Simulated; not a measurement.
# H on Al(100): change of the work function, part 2 of 4

Aim: the work function of Al(100) at several coverages of H (hollow site), and the dipole that each adsorbate carries.

Plane-wave DFT, PBE, built-in PAW.

So far, work function, upper face (eV): step 2 (the clean slab) 4.29.

## 3. The covered slab, k-mesh 4×4×1, coverage 0.111 ML

System of this step: Al36H (H/Al(100)). The cell holds 37 atoms: 36 Al and 1 H. Its edges and angles: a = 8.591 Å, b = 8.591 Å, c = 24.686 Å, α = 90.0°, β = 90.0°, γ = 90.0°. Vacuum lies along c.

The clean slab as it ended is repeated in the plane and the adsorbate is set on one face; the cell's size fixes the coverage, and the k-mesh shrinks with it to keep the sampling density about even. Adsorbate and upper layers relax, since the dipole depends on the height.

File input.yaml:

```yaml
crystal:
  lattice:
    - [8.5913473914, 0.0, 0.0]
    - [0.0, 8.5913473914, 0.0]
    - [0.0, 0.0, 24.6858901531]
  atoms:
    - { symbol: Al, position: [0.1666666667, 0.1666666667, 0.364580736] }
    - { symbol: Al, position: [0.0, 0.0, 0.4466114015] }
    - { symbol: Al, position: [0.1666666667, 0.1666666667, 0.5280073845] }
    - { symbol: Al, position: [0.0, 0.0, 0.6111138816] }
    - { symbol: Al, position: [0.1666666667, 0.5, 0.364580736] }
    - { symbol: Al, position: [0.0, 0.3333333333, 0.4466114015] }
    - { symbol: Al, position: [0.1666666667, 0.5, 0.5280073845] }
    - { symbol: Al, position: [0.0, 0.3333333333, 0.6111138816] }
    - { symbol: Al, position: [0.1666666667, 0.8333333333, 0.364580736] }
    - { symbol: Al, position: [0.0, 0.6666666667, 0.4466114015] }
    - { symbol: Al, position: [0.1666666667, 0.8333333333, 0.5280073845] }
    - { symbol: Al, position: [0.0, 0.6666666667, 0.6111138816] }
    - { symbol: Al, position: [0.5, 0.1666666667, 0.364580736] }
    - { symbol: Al, position: [0.3333333333, 0.0, 0.4466114015] }
    - { symbol: Al, position: [0.5, 0.1666666667, 0.5280073845] }
    - { symbol: Al, position: [0.3333333333, 0.0, 0.6111138816] }
    - { symbol: Al, position: [0.5, 0.5, 0.364580736] }
    - { symbol: Al, position: [0.3333333333, 0.3333333333, 0.4466114015] }
    - { symbol: Al, position: [0.5, 0.5, 0.5280073845] }
    - { symbol: Al, position: [0.3333333333, 0.3333333333, 0.6111138816] }
    - { symbol: Al, position: [0.5, 0.8333333333, 0.364580736] }
    - { symbol: Al, position: [0.3333333333, 0.6666666667, 0.4466114015] }
    - { symbol: Al, position: [0.5, 0.8333333333, 0.5280073845] }
    - { symbol: Al, position: [0.3333333333, 0.6666666667, 0.6111138816] }
    - { symbol: Al, position: [0.8333333333, 0.1666666667, 0.364580736] }
    - { symbol: Al, position: [0.6666666667, 0.0, 0.4466114015] }
    - { symbol: Al, position: [0.8333333333, 0.1666666667, 0.5280073845] }
    - { symbol: Al, position: [0.6666666667, 0.0, 0.6111138816] }
    - { symbol: Al, position: [0.8333333333, 0.5, 0.364580736] }
    - { symbol: Al, position: [0.6666666667, 0.3333333333, 0.4466114015] }
    - { symbol: Al, position: [0.8333333333, 0.5, 0.5280073845] }
    - { symbol: Al, position: [0.6666666667, 0.3333333333, 0.6111138816] }
    - { symbol: Al, position: [0.8333333333, 0.8333333333, 0.364580736] }
    - { symbol: Al, position: [0.6666666667, 0.6666666667, 0.4466114015] }
    - { symbol: Al, position: [0.8333333333, 0.8333333333, 0.5280073845] }
    - { symbol: Al, position: [0.6666666667, 0.6666666667, 0.6111138816] }
    - { symbol: H, position: [0.1666666667, 0.1666666667, 0.635419264] }
kpoints:
  mp_grid: { grid: [4, 4, 1] }
hamiltonian:
  xc: pbe
scf:
  occupations: { method: fermi_dirac, width: 0.1 }
  convergence: { dr2_threshold: 1.0e-08 }
efield:
  axis: 3
  dipole_correction: true
  ramp_position: 0.97
  ramp_width: 0.06
relax:
  f_tol: 0.02
  max_steps: 60
  constraints:
    - { sites: [0, 1, 4, 5, 8, 9, 12, 13, 16, 17, 20, 21, 24, 25, 28, 29, 32, 33] }
output:
  write_potential: true
  write_density: true
  volumetric_format: npy
```

On the command line:

```
> dft run input.yaml --threads 2 --pin off --max-ram 4096MiB --backend cpu --events-out ev --progress --plain --runs-dir out
```

Numbers of over 12 decimals in the logs are rounded to 6 here.

The log of the run:

```text
[...]
Crystal: 37 atoms, lattice volume = 1822.096 Å³
Basis set: ecut = 420 eV, 35723 PW (Γ), exchange–correlation on 120×120×360 points (8 copies of the dense FFT grid, shifted against one another)
Bands: 92, of which v1, the nominal top of the filled ones, is band 55 counted from 1 (54 counted from 0)
Symmetry: 8 space group operations
[...]
k-points: 6 of 16
[...]
SCF iter   1: F=—  HF=-19357.042535 eV  |F-HF|=—  |Δ(HF+E_count)|=         —  Δρ=1.40e-3  dr2=4.18e-1  ethr=1.77e-3  p=0.002 e·Å  D=1.55e-4 V/Å  ΔV_dip=-0.00 eV  dr2_dipole=2.11e-3  V_vac-E_F(+/−)=4.21/4.21 eV  ⟨swp⟩=8.7  Hψ=3236  notcnv=0  defer=3
[...]
SCF iter   8: F=-19357.012513 eV  HF=-19357.012513 eV  |F-HF|=4.55e-9  |Δ(HF+E_count)|=   3.91e-8  Δρ=1.19e-7  dr2=9.41e-10  ethr=9.17e-12  p=0.028 e·Å  D=2.77e-3 V/Å  ΔV_dip=-0.07 eV  dr2_dipole=2.11e-11  V_vac-E_F(+/−)=4.26/4.33 eV  ⟨swp⟩=10.5  Hψ=3495  notcnv=0
SCF 1 converged in 8 iterations: F = -19357.012513 eV  dr2 = 9.41e-10
[...]
relax step   1: F+E_penalty+E_count = -19357.01251322 eV  Δ(F+E_penalty+E_count) = +0.000e0 eV  max|allowed force component| = 2.169e-1 eV/Å  Δτ_max = 0.0000 Å  (8 SCF iters, accepted)
[...]
SCF iter   7: F=-19357.030717 eV  HF=-19357.030717 eV  |F-HF|=1.48e-8  |Δ(HF+E_count)|=   1.73e-7  Δρ=2.80e-7  dr2=2.77e-9  ethr=9.17e-12  p=0.022 e·Å  D=2.22e-3 V/Å  ΔV_dip=-0.05 eV  dr2_dipole=2.60e-10  V_vac-E_F(+/−)=4.27/4.33 eV  ⟨swp⟩=11.3  Hψ=3861  notcnv=0
SCF 2 converged in 7 iterations: F = -19357.030717 eV  dr2 = 2.77e-9
[...]
relax step   2: F+E_penalty+E_count = -19357.03071694 eV  Δ(F+E_penalty+E_count) = -1.820e-2 eV  max|allowed force component| = 1.066e-1 eV/Å  Δτ_max = 0.1946 Å  (7 SCF iters, accepted)
SCF iter   1: F=—  HF=-19357.033127 eV  |F-HF|=—  |Δ(HF+E_count)|=         —  Δρ=3.41e-4  dr2=2.70e-3  ethr=2.43e-5  p=0.022 e·Å  D=2.22e-3 V/Å  ΔV_dip=-0.05 eV  dr2_dipole=1.27e-5  V_vac-E_F(+/−)=4.27/4.33 eV  ⟨swp⟩=2.2  Hψ=1201  notcnv=0  defer=24
[...]
SCF iter   7: F=-19357.034359 eV  HF=-19357.034359 eV  |F-HF|=3.45e-9  |Δ(HF+E_count)|=   3.20e-8  Δρ=1.24e-7  dr2=4.42e-10  ethr=9.17e-12  p=0.025 e·Å  D=2.48e-3 V/Å  ΔV_dip=-0.06 eV  dr2_dipole=2.41e-11  V_vac-E_F(+/−)=4.27/4.33 eV  ⟨swp⟩=9.7  Hψ=3364  notcnv=0
SCF 3 converged in 7 iterations: F = -19357.034359 eV  dr2 = 4.42e-10
relax step   3: F+E_penalty+E_count = -19357.03435940 eV  Δ(F+E_penalty+E_count) = -3.642e-3 eV  max|allowed force component| = 8.938e-3 eV/Å  Δτ_max = 0.0618 Å  (7 SCF iters, accepted)
NSCF: frozen V_eff on 6 k-points
[...]
WARN: The input density's exchange-correlation potential varies sharply where the density is thin. Do not read a vacuum level from v_tot or v_xc, or from such a field of the output density. On a cell that repeats whose density bears no net charge and no dipole along the vacuum's axis use v_es (v_loc + v_h of the components); under efield.dipole_correction with no amplitude use v_es + v_field, which holds any external [...]
SCF converged after 7 iterations
Free energy (F): -19357.034359 eV
[...]
Internal energy: -19356.514548 eV  (E = F + TS)
E sigma→0 (E₀):  -19356.774453 eV
Entropy (-TS):   -0.519812 eV (-14.049 meV/atom)
Fermi energy:    -0.242899 eV
Dipole field:    D = 0.002481 V/Å  (p = 0.024984 e·Å, saw-weighted, corrected)
Work function:   Φ+ = 4.2661 eV   Φ− = 4.3274 eV
[...]
--- Forces (eV/Å), atoms counted from 1 ---
  atom   1  Al     0.00000000     0.00000000    -0.09889801
  atom   2  Al    -0.01721888    -0.01721888     0.05999864
  atom   3  Al    -0.00000000     0.00000000    -0.00727260
  atom   4  Al     0.00378149     0.00378149    -0.00258393
  atom   5  Al     0.00000000     0.00279552    -0.05923985
  atom   6  Al    -0.01721888     0.01721888     0.05999864
  atom   7  Al     0.00000000     0.00383101     0.00754253
  atom   8  Al     0.00378149    -0.00378149    -0.00258393
  atom   9  Al     0.00000000    -0.00279552    -0.05923985
  atom  10  Al     0.00444733     0.00000000     0.04452307
  atom  11  Al     0.00000000    -0.00383101     0.00754253
  atom  12  Al    -0.00168489     0.00000000     0.00338165
  atom  13  Al     0.00279552     0.00000000    -0.05923985
  atom  14  Al     0.01721888    -0.01721888     0.05999864
  atom  15  Al     0.00383101     0.00000000     0.00754253
  atom  16  Al    -0.00378149     0.00378149    -0.00258393
  atom  17  Al     0.00724755     0.00724755    -0.03898466
  atom  18  Al     0.01721888     0.01721888     0.05999864
  atom  19  Al    -0.00046383    -0.00046383    -0.00176636
  atom  20  Al    -0.00378149    -0.00378149    -0.00258393
  atom  21  Al     0.00724755    -0.00724755    -0.03898466
  atom  22  Al    -0.00444733     0.00000000     0.04452307
  atom  23  Al    -0.00046383     0.00046383    -0.00176636
  atom  24  Al     0.00168489     0.00000000     0.00338165
  atom  25  Al    -0.00279552     0.00000000    -0.05923985
  atom  26  Al     0.00000000     0.00444733     0.04452307
  atom  27  Al    -0.00383101     0.00000000     0.00754253
  atom  28  Al     0.00000000    -0.00168489     0.00338165
  atom  29  Al    -0.00724755     0.00724755    -0.03898466
  atom  30  Al     0.00000000    -0.00444733     0.04452307
  atom  31  Al     0.00046383    -0.00046383    -0.00176636
  atom  32  Al     0.00000000     0.00168489     0.00338165
  atom  33  Al    -0.00724755    -0.00724755    -0.03898466
  atom  34  Al     0.00000000     0.00000000     0.04832222
  atom  35  Al     0.00046383     0.00046383    -0.00176636
  atom  36  Al     0.00000000     0.00000000    -0.00258225
  atom  37  H     -0.00000000     0.00000000     0.00893846
  max |Σ_I F_I| component: 7.79e-6 eV/Å
--- Band table (eV; the first three rows and the last of 6) ---
  k-point 0: bands = [... 51 lower, -0.5078, -0.4875, -0.4705, -0.3452, -0.3452, -0.3295, -0.3037, -0.2970, ... 33 higher]
  k-point 1: bands = [... 51 lower, -0.7768, -0.4556, -0.2287, -0.0171, 0.0713, 0.1277, 0.2355, 0.2370, ... 33 higher]
  k-point 2: bands = [... 51 lower, -1.1378, -0.4986, -0.2367, -0.0652, 0.0983, 0.1229, 0.1327, 0.5671, ... 33 higher]
  k-point 5: bands = [... 51 lower, 0.0626, 0.1174, 0.1743, 0.1743, 0.2450, 0.2566, 0.2568, 0.2568, ... 33 higher]
--- Relaxed structure (3 steps of the walk, 3 accepted, 0 SCFs on fresh bases) ---
  F+E_penalty+E_count = -19357.03435940 eV   max|allowed force component| = 8.938e-3 eV/Å
  atoms:
    - { symbol: Al, position: [0.166667, 0.166667, 0.364580736] }
    - { symbol: Al, position: [1.6666659794015235e-11, 1.6666659794015235e-11, 0.4466114015] }
    - { symbol: Al, position: [0.166667, 0.166667, 0.526755] }
    - { symbol: Al, position: [0.000552663, 0.000552663, 0.611287] }
    - { symbol: Al, position: [0.166667, 0.500000, 0.364580736] }
    - { symbol: Al, position: [1.6666659794015235e-11, 0.333333, 0.4466114015] }
    - { symbol: Al, position: [0.166667, 0.500273, 0.528731] }
    - { symbol: Al, position: [0.000552663, 0.332781, 0.611287] }
    - { symbol: Al, position: [0.166667, 0.833333, 0.364580736] }
    - { symbol: Al, position: [1.6666659794015235e-11, 0.666667, 0.4466114015] }
    - { symbol: Al, position: [0.166667, 0.833061, 0.528731] }
    - { symbol: Al, position: [-6.744411013101657e-5, 0.666667, 0.611721] }
    - { symbol: Al, position: [0.500000, 0.166667, 0.364580736] }
    - { symbol: Al, position: [0.333333, 1.6666659794015235e-11, 0.4466114015] }
    - { symbol: Al, position: [0.500273, 0.166667, 0.528731] }
    - { symbol: Al, position: [0.332781, 0.000552663, 0.611287] }
    - { symbol: Al, position: [0.500000, 0.500000, 0.364580736] }
    - { symbol: Al, position: [0.333333, 0.333333, 0.4466114015] }
    - { symbol: Al, position: [0.500410, 0.500410, 0.528043] }
    - { symbol: Al, position: [0.332781, 0.332781, 0.611287] }
    - { symbol: Al, position: [0.500000, 0.833333, 0.364580736] }
    - { symbol: Al, position: [0.333333, 0.666667, 0.4466114015] }
    - { symbol: Al, position: [0.500410, 0.832924, 0.528043] }
    - { symbol: Al, position: [0.333401, 0.666667, 0.611721] }
    - { symbol: Al, position: [0.833333, 0.166667, 0.364580736] }
    - { symbol: Al, position: [0.666667, 1.6666659794015235e-11, 0.4466114015] }
    - { symbol: Al, position: [0.833061, 0.166667, 0.528731] }
    - { symbol: Al, position: [0.666667, -6.74441101310166e-5, 0.611721] }
    - { symbol: Al, position: [0.833333, 0.500000, 0.364580736] }
    - { symbol: Al, position: [0.666667, 0.333333, 0.4466114015] }
    - { symbol: Al, position: [0.832924, 0.500410, 0.528043] }
    - { symbol: Al, position: [0.666667, 0.333401, 0.611721] }
    - { symbol: Al, position: [0.833333, 0.833333, 0.364580736] }
    - { symbol: Al, position: [0.666667, 0.666667, 0.4466114015] }
    - { symbol: Al, position: [0.832924, 0.832924, 0.528043] }
    - { symbol: Al, position: [0.666667, 0.666667, 0.611016] }
    - { symbol: H, position: [0.166667, 0.166667, 0.640802] }
```

Wall time 2.6 min (2 threads of Arm Neoverse V1, shared host); peak memory 2.2 GiB; 5 min of CPU time.

Relaxation path:

| step | energy less that of the first step (eV) | largest force component (eV/Å) |
| --- | --- | --- |
| 1 | 0.0000 | 0.2169 |
| 2 | -0.0182 | 0.1066 |
| 3 | -0.0218 | 0.0089 |

Forces are held to the 8 operations that the run works with; a distortion that breaks them can't arise in this run.

The atoms that moved most (Å):

```csv
atom,dx,dy,dz,length
H37,0.000,0.000,0.133,0.133
Al3,0.000,0.000,-0.031,0.031
Al15,0.002,0.000,0.018,0.018
Al7,0.000,0.002,0.018,0.018
Al27,-0.002,0.000,0.018,0.018
Al11,0.000,-0.002,0.018,0.018
Al28,0.000,-0.001,0.015,0.015
Al12,-0.001,0.000,0.015,0.015
```

Final coordinates:

```xyz
37
Lattice="8.5913 0.0000 0.0000 0.0000 8.5913 0.0000 0.0000 0.0000 24.6859" Properties=species:S:1:pos:R:3
Al    1.4319    1.4319    9.0000
Al    0.0000    0.0000   11.0250
Al    1.4319    1.4319   13.0034
Al    0.0047    0.0047   15.0902
Al    1.4319    4.2957    9.0000
Al    0.0000    2.8638   11.0250
Al    1.4319    4.2980   13.0522
Al    0.0047    2.8590   15.0902
Al    1.4319    7.1595    9.0000
Al    0.0000    5.7276   11.0250
Al    1.4319    7.1571   13.0522
Al   -0.0006    5.7276   15.1009
Al    4.2957    1.4319    9.0000
Al    2.8638    0.0000   11.0250
Al    4.2980    1.4319   13.0522
Al    2.8590    0.0047   15.0902
Al    4.2957    4.2957    9.0000
Al    2.8638    2.8638   11.0250
Al    4.2992    4.2992   13.0352
Al    2.8590    2.8590   15.0902
Al    4.2957    7.1595    9.0000
Al    2.8638    5.7276   11.0250
Al    4.2992    7.1559   13.0352
Al    2.8644    5.7276   15.1009
Al    7.1595    1.4319    9.0000
Al    5.7276    0.0000   11.0250
Al    7.1571    1.4319   13.0522
Al    5.7276   -0.0006   15.1009
Al    7.1595    4.2957    9.0000
Al    5.7276    2.8638   11.0250
Al    7.1559    4.2992   13.0352
Al    5.7276    2.8644   15.1009
Al    7.1595    7.1595    9.0000
Al    5.7276    5.7276   11.0250
Al    7.1559    7.1559   13.0352
Al    5.7276    5.7276   15.0835
H     1.4319    1.4319   15.8188
```

Numbers from this step:

```yaml
energy_at_zero_smearing: -19356.7745 eV
work_function_upper_face: 4.266 eV
work_function_lower_face: 4.327 eV
dipole_along_the_normal: 0.02498 e·Å
step_between_the_vacuum_levels: -0.06125 eV
```

Running mean over 2.025 Å of the planar mean; the ramp of the sawtooth is left out. Table of electron's electrostatic potential energy less the Fermi level by z:

z (Å), electron's electrostatic potential energy less the Fermi level (eV) and a bar from the least value:
```
      3.5       4.33 ##############################
      4.0       4.33 ##############################
      4.5       4.33 ##############################
      5.0       4.32 ##############################
      5.5       4.31 ##############################
      6.0       4.26 ##############################
      6.5       4.09 #############################
      7.0       3.53 ###########################
      7.5       1.90 ######################
      8.0      -0.50 ##############
      8.5      -2.81 ######
      9.0      -4.16 #
      9.5      -4.49 
     10.0      -4.54 
     10.5      -4.56 
     11.0      -4.57 
     11.5      -4.58 
     12.0      -4.59 
     12.5      -4.58 
     13.0      -4.54 
     13.5      -4.46 
     14.0      -4.43 #
     14.5      -4.43 #
     15.0      -4.34 #
     15.5      -3.33 ####
     16.0      -1.12 ############
     16.5       1.31 ####################
     17.0       3.24 ##########################
     17.5       3.96 #############################
     18.0       4.18 ##############################
     18.5       4.24 ##############################
     19.0       4.26 ##############################
     19.5       4.26 ##############################
     20.0       4.27 ##############################
     20.5       4.27 ##############################
     21.0       4.27 ##############################
     21.5       4.27 ##############################
```

The relaxation took 3 steps and lowered the energy by 0.022 eV; the largest force on the free atoms ends at 0.0089 eV/Å.

The covered face has 4.27 eV, -0.03 eV against the clean one; the bare back face has moved by +0.03 eV, a measure of how thin the slab is.

[end of part 2 of 4]

[Logs are printed without paths, hosts, clocks, repeated set-up lines and the standing remarks that a program may print on its own settings, such as how far it seeks lower states.]

[Hosts, paths, dates, database ids (printed as entryN), source tags and the programs' standing remarks are cut or masked in the printed files.]

[Maps of the electrostatic potential energy from the program leave out the sawtooth potential of an applied field or a dipole correction, so their vacuum need not be flat; planar profiles and work functions include it.]
